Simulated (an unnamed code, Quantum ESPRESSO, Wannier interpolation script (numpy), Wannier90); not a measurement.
# free-standing triangular Re monolayer, spacing 3.288 A: anomalous Hall and Nernst conductivities from Wannier functions, part 2 of 3

Wanted: a Wannier model of free-standing triangular Re monolayer, spacing 3.288 A with spin–orbit coupling, checked against the run, and its Hall response.

unnamed code; PBE, plane waves, spinors with spin–orbit coupling; Wannier interpolation.

So far. Step 2 (SCF on spinors): The run ends ferromagnetic, in the typed pattern.

### Step 4. Sums over the zone

Level of this step: Wannier interpolation of PBE plane-wave DFT on spinors with spin-orbit coupling, norm-conserving fully relativistic potentials; rigid bands, intrinsic parts; majority spin along the axis (Wannier interpolation script (numpy)).

Now the model is summed over the zone. Several meshes show the convergence; the finer ones use the symmetry of the state to skip equivalent points.

A script picks the subspace from the projections, lowers the spread by a short descent, and takes spin and orbital operators from the orthonormalised projections. Pairs of states closer than 0.02 eV are damped in the spin and orbital sums (the key broadening serves the optics alone). Meshes are rounded to multiples of the Wannier mesh, and the results are averaged over the point group, which imposes its zeros and equalities. The tops of the windows are set anew from the energies on the Wannier mesh. The key l_leaves_out drops the listed p shells from the orbital operator. The cell holds 14.0 Å along the normal, vacuum included. Logs give S/cm of that cell; tables and results give the sheet's conductance, and components with a current or field along the normal have no meaning. The axis is that of the majority spin, which the programs print as a positive magnetization.

Input file berry.in:

```
seed = w
model = projections
fermi_energy = -1.36478
temperature = 200
threads = 2
electrons = 7
moments = -0.000 0.000 1.591
meshes = 55 55 1  125 125 1  185 185 1
reduce_mesh = true
outer_window = -6.49 36.30
frozen_window = -6.49 1.64
subspace_iterations = 15
spread_steps = 150
start = atomic
l_leaves_out = 2  # p shells of the metals
broadening = 0.1
plane = -0.5 -0.5 -0.0  1 0 0  0 1 0
plane_points = 61
node_window = 0.2
node_mesh = 14
tight_binding_limit = true
bands_file = bands.tsv
path = 0 0 0  0.49999997 4.15e-08 0  0.33333331 0.3333334 0  0 0 0
check_window = 1.5
```

Run with:

```
$ python berry.py berry.in
```

What it wrote:

```text
Wannier interpolation of Berry-phase quantities

 bands 157, functions 18, k-points 25 (5 5 1), neighbours 8
 states in the outer window: 133 to 148; frozen: 10 to 14
 subspace: Omega_I = 18.0781 A^2 after 15 iterations; least singular value of the projections 1.46e-01; spread descent 150 steps; share on the trial orbitals 0.9507
 total spread 23.4006 A^2
   n      centre (A)                     spread (A^2)
   1   -0.2528    0.1354    7.8230     1.5572
   2   -0.3020    0.0039    7.8358     1.4100
   3   -0.3565    0.1057    6.1742     1.5366
   4   -0.3953   -0.0351    6.1680     1.3842
   5    0.5806   -0.0055    7.4722     1.3236
   6    0.6146   -0.0299    7.5032     1.2843
[...]
sums are averaged over 24 operations of the point group (12 with time reversal)
 Fermi level of the model for 7 electrons at 200 K: -1.3778 eV (-13 meV from the typed one)

 bands on the path within 1.5 eV of the Fermi level: miss against the run's own, r.m.s. 28.7 meV, largest 262 meV (657 levels)
 model ready after 5 s

 anomalous Hall conductivity at the Fermi level (S/cm)
   mesh            T = 0: yz          zx          xy    |  T: yz          zx          xy       seconds   points summed
   55   55    1          0.0         0.0      -469.7  |         0.0         0.0      -487.7       0.8      3025
  125  125    1          0.0         0.0      -456.9  |         0.0         0.0      -514.1       0.5      1625
  185  185    1          0.0         0.0      -468.1  |         0.0         0.0      -497.9       0.9      3325
 mesh 55 55 1: spin Hall z:xy x:yz y:zx     132.5      29.1      94.7; orbital     629.3    -465.5      33.9; Nernst   0.000   0.000  -1.131
 mesh 125 125 1: spin Hall z:xy x:yz y:zx     130.6      28.7      93.9; orbital     632.1    -467.8      34.0; Nernst   0.000   0.000  -0.213
 mesh 185 185 1: spin Hall z:xy x:yz y:zx     129.8      28.8      94.0; orbital     632.1    -467.0      33.8; Nernst   0.000   0.000  -0.725
 without the off-diagonal position elements, mesh 125 125 1, at T:         0.0         0.0      -505.2
 largest part removed by the averaging on the shifted mesh 55 55 1 (noise of model and mesh): ahc 0, shc 87, ohc 122

 at the Fermi level, T = 200 K: states below 7.000, density of states 4.026 /eV a cell
 anomalous Nernst conductivity yz zx xy (A/(m K)):     0.000     0.000    -0.725
 plasma energies xx yy zz (eV):    3.245    3.245    0.000
 spin moment of the model (muB):    0.000    0.000    2.635
 orbital moment about the atoms (muB):   0.0000   0.0000   0.1716
 spin Hall conductivity ((hbar/e) S/cm); rows current, columns field
   x         0.0        0.0        0.0
             0.0        0.0       28.8
             0.0      -94.0        0.0
   y         0.0        0.0      -28.8
             0.0        0.0        0.0
            94.0        0.0        0.0
   z         0.0      129.8        0.0
          -129.8        0.0        0.0
             0.0        0.0        0.0
 orbital (atom-centred) Hall conductivity ((hbar/e) S/cm); rows current, columns field
   x         0.0        0.0        0.0
             0.0        0.0     -467.0
             0.0      -33.8        0.0
   y         0.0        0.0      467.0
             0.0        0.0        0.0
            33.8        0.0        0.0
   z         0.0      632.1        0.0
          -632.1        0.0        0.0
             0.0        0.0        0.0
[...]
curvature map on 61 x 61 points: largest |Omega| x y z (A^2)       23.6        6.3       92.1

 touching points of neighbouring bands within 0.2 eV: 1 found (0 s; the search isn't exhaustive)
    k (fractional)              lower band  E-EF (eV)  Chern number
   0.0172  -0.2167   0.0000        7      -0.028 line or unresolved

 done after 8 s
```

Run time: 8.9 s. Hardware: 2 threads of Arm Neoverse V2, shared host; peak memory 0.41 GiB.

The model follows the run's bands within 1.5 eV of the Fermi energy to 29 meV r.m.s. and 262 meV at worst, inside the 50 and 400 meV that were set as limits.

Wannier model against the run's bands. The electronic bands at the labelled points (eV, zero at the Fermi level of the self-consistent run; # counts the bands kept):

```
          point     #4     #5     #6     #7    #8    #9   #10   #11
              Γ  -1.22  -0.47  -0.44  -0.40  0.43  0.45  0.66  0.88
0.47 of the way  -1.36  -1.28  -0.61  -0.08  0.08  0.45  0.92  1.10
              M  -1.12  -0.38  -0.38   1.35  1.50  1.51  1.79  1.83
0.53 of the way  -1.07  -0.75  -0.34  -0.05  0.44  1.11  1.55  3.55
              K  -1.06  -1.02  -0.53  -0.40  0.26  0.57  1.60  3.18
0.47 of the way  -1.59  -1.29  -0.86  -0.33  0.12  0.85  1.14  1.59
              Γ  -1.22  -0.47  -0.44  -0.40  0.43  0.45  0.66  0.88
```

The same for DFT:

```
point     #4     #5     #6     #7    #8    #9   #10   #11
    Γ  -1.22  -0.47  -0.44  -0.40  0.43  0.45  0.66  0.88
    M  -1.12  -0.36  -0.34   1.32  1.34  1.50  1.71  1.77
    K  -1.05  -1.02  -0.52  -0.39  0.25  0.54  1.60  3.07
    Γ  -1.22  -0.47  -0.44  -0.40  0.43  0.45  0.66  0.88
```

On the meshes from coarse to fine the Hall conductance at 200 K reads -1.762, -1.858 and -1.799 e²/h. The last step changes it by about 3 %.

On the meshes from coarse to fine the spin Hall component z:xy at 200 K reads 0.479, 0.472 and 0.469 (hbar/e) e²/h. The last step changes it by under 1 %, so at the Fermi energy the sum has settled for this model.

T = 200 K, mesh [185, 185, 1]. Anomalous Hall conductivity, xy against shift of the Fermi energy, zero at the neutral filling:

```
shift of the Fermi energy (eV)  anomalous Hall conductivity, xy (e²/h)
                         -1.50                                    1.78
                         -1.40                                    2.06
                         -1.30                                    0.19
                         -1.20                                  -0.348
                         -1.10                                   -1.03
                         -1.00                                   -1.16
                         -0.90                                  -0.107
                         -0.80                                    1.12
                         -0.65                                    2.95
                         -0.55                                    2.10
                         -0.45                                    1.93
                         -0.35                                   0.013
                         -0.25                                   -1.93
                         -0.15                                   -2.60
                         -0.05                                   -2.21
                          0.00                                   -1.80
                          0.05                                   -1.71
                          0.15                                   -1.89
                          0.25                                   -3.93
                          0.35                                   -4.16
                          0.45                                   -2.72
                          0.55                                   -1.82
                          0.65                                   -1.41
                          0.80                                   -1.98
                          0.90                                   -1.60
                          1.00                                   -1.34
                          1.10                                   -1.38
                          1.20                                   -1.76
                          1.30                                   -3.06
                          1.40                                   -4.50
                          1.50                                   -4.26
```

T = 200 K, mesh [185, 185, 1]. Table of spin Hall conductivity, z:xy by shift of the Fermi energy, zero at the neutral filling:

```
shift of the Fermi energy (eV)  spin Hall conductivity, z:xy ((hbar/e) e²/h)
                         -1.50                                         -1.30
                         -1.40                                         -1.48
                         -1.30                                         -0.82
                         -1.20                                        -0.873
                         -1.10                                          -1.1
                         -1.00                                         -1.19
                         -0.90                                        -0.967
                         -0.80                                        -0.213
                         -0.65                                         0.838
                         -0.55                                         0.566
                         -0.45                                         0.428
                         -0.35                                         0.898
                         -0.25                                          1.40
                         -0.15                                          1.38
                         -0.05                                         0.893
                          0.00                                         0.469
                          0.05                                         0.226
                          0.15                                         0.023
                          0.25                                        -0.044
                          0.35                                        -0.262
                          0.45                                        -0.517
                          0.55                                        -0.425
                          0.65                                        -0.284
                          0.80                                          -0.3
                          0.90                                        -0.204
                          1.00                                        -0.013
                          1.10                                         0.152
                          1.20                                         0.357
                          1.30                                         0.763
                          1.40                                         0.944
                          1.50                                         -0.09
```

Sign(Ω) log10(1 + |Ω|/Å²), Ω along z of the filled states over k along [1.0, 0.0, 0.0] and k along [0.0, 1.0, 0.0].

Ten even steps from '0' (-0.78) to '9' (1.04), each cell a mean:
```
456944565546865557955666558755
556923555553377556896655667976
988903544445416988986755567789
431026544444555312345655555665
655565544444445565555655555556
655444444444544444455555566656
655444445888887644444556677766
455444448999999975444455557874
734544448999999999644445339988
683354447999988999975445329656
568435546999987789998445619655
556906544899987789999644554865
656923544589999889999844453386
888933544446999999999844445437
578654554444589999999844444555
667766655444446888888544444556
655655565554444445555444444556
655555556555565544444445565555
466555567543214655444445610124
987765567689888624544445309889
679766556698655773355555329655
557855656559655568645665449654
```
Columns: k along [1.0, 0.0, 0.0] from -0.5 to 0.5; rows upwards: k along [0.0, 1.0, 0.0] from -0.5 to 0.5.

### Step 5. A second gauge

The Hall conductivity doesn't hang on the choice of functions if both span the same states, so a second set is a check.

Input file berry.in:

```
seed = w
model = tb_file
fermi_energy = -1.36478
temperature = 200
threads = 2
electrons = 7
moments = -0.000 0.000 1.591
meshes = 55 55 1  125 125 1
all_quantities = false
reduce_mesh = true
bands_file = bands.tsv
path = 0 0 0  0.49999997 4.15e-08 0  0.33333331 0.3333334 0  0 0 0
check_window = 1.5
```

Run with:

```
$ python berry.py berry.in
```

What it wrote:

```text
Wannier interpolation of Berry-phase quantities

 model read from w_tb: 18 functions, 31 lattice vectors, mesh 5 5 1
 total spread 23.5953 A^2
   n      centre (A)                     spread (A^2)
   1    0.3138    0.2164    7.0000     1.1608
   2    0.3242    0.2519    6.9999     1.1978
   3   -0.0443    0.5548    7.5998     1.4089
   4   -0.0795    0.5771    7.6002     1.3450
   5    0.5028   -0.2393    6.4008     1.4085
   6   -0.4606   -0.3577    6.4011     1.3444
[...]
sums are averaged over 24 operations of the point group (12 with time reversal)
 Fermi level of the model for 7 electrons at 200 K: -1.3789 eV (-14 meV from the typed one)

 bands on the path within 1.5 eV of the Fermi level: miss against the run's own, r.m.s. 16.3 meV, largest 103 meV (658 levels)
 model ready after 0 s

 anomalous Hall conductivity at the Fermi level (S/cm)
   mesh            T = 0: yz          zx          xy    |  T: yz          zx          xy       seconds   points summed
   55   55    1          0.0         0.0      -509.8  |         0.0         0.0      -532.8       0.3      3025
  125  125    1          0.0         0.0      -495.1  |         0.0         0.0      -523.6       0.2      1625
 largest part removed by the averaging on the shifted mesh 55 55 1 (noise of model and mesh): ahc 0

 at the Fermi level, T = 200 K: states below 7.000, density of states 4.509 /eV a cell
 anomalous Nernst conductivity yz zx xy (A/(m K)):     0.000     0.000    -0.917

[...]
done after 1 s
```

Run time: 1.1 s. Hardware: 2 threads; peak memory 0.08 GiB.

This step gave:

| Quantity | Value |
| --- | --- |
| miss along the path near the Fermi energy, r.m.s. | 0.01630 eV |
| total spread | 23.60 Å² |

On the same mesh the Hall value goes from -1.86 to -1.89 e²/h, a change of 1.9 %, so on this mesh it hardly hangs on this choice. The Nernst value goes from -0.30 to -1.3 nA/K.

### Step 6. A changed input

This run tests a mistake that is easy to make.

Input file berry.in:

```
seed = w
model = projections
fermi_energy = -1.36478
temperature = 200
threads = 2
electrons = 7
moments = -0.000 0.000 1.591
meshes = 55 55 1  125 125 1
reduce_mesh = true
subspace_iterations = 15
spread_steps = 150
start = atomic
l_leaves_out = 2  # p shells of the metals
broadening = 0.1
outer_window = -6.49 -0.36
frozen_window = -6.49 -1.36
bands_file = bands.tsv
path = 0 0 0  0.49999997 4.15e-08 0  0.33333331 0.3333334 0  0 0 0
check_window = 1.5
```

Run with:

```
$ python berry.py berry.in
```

What it wrote:

```text
Wannier interpolation of Berry-phase quantities

 bands 157, functions 18, k-points 25 (5 5 1), neighbours 8
 states in the outer window: 8 to 11; frozen: 6 to 8
 Error: fewer states in the outer window than functions at some k-point
```

The job ended after 1.6 s (2 threads; peak memory 0.41 GiB).

The run ended with an error.

The program's message: “Error: fewer states in the outer window than functions at some k-point”

The change that led to it: outer_window = "-6.49 -0.36" and frozen_window = "-6.49 -1.36".

The subspace is picked from the outer window, which must hold at least as many states as functions at every k-point. Its top has to go up.

(Continued in part 3 of 3.)

[Logs and program files are shortened in this print: banners, set-up blocks, solver, clock and traceback lines can be left out without a mark of their own.]

[Logs are printed without paths, hosts, clocks, repeated set-up lines and the standing remarks that a program may print on its own settings, such as how far it seeks lower states.]

[Hosts, paths, dates, database ids (printed as entryN), source tags and the programs' standing remarks are cut or masked in the printed files.]

[Where a cell is said to come from a database of computed structures, the database is the Materials Project.]

[Lattice constants of own cells that a recipe calls measured were typed without a cited source.]

[This study's Quantum ESPRESSO runs used version 7.5.]
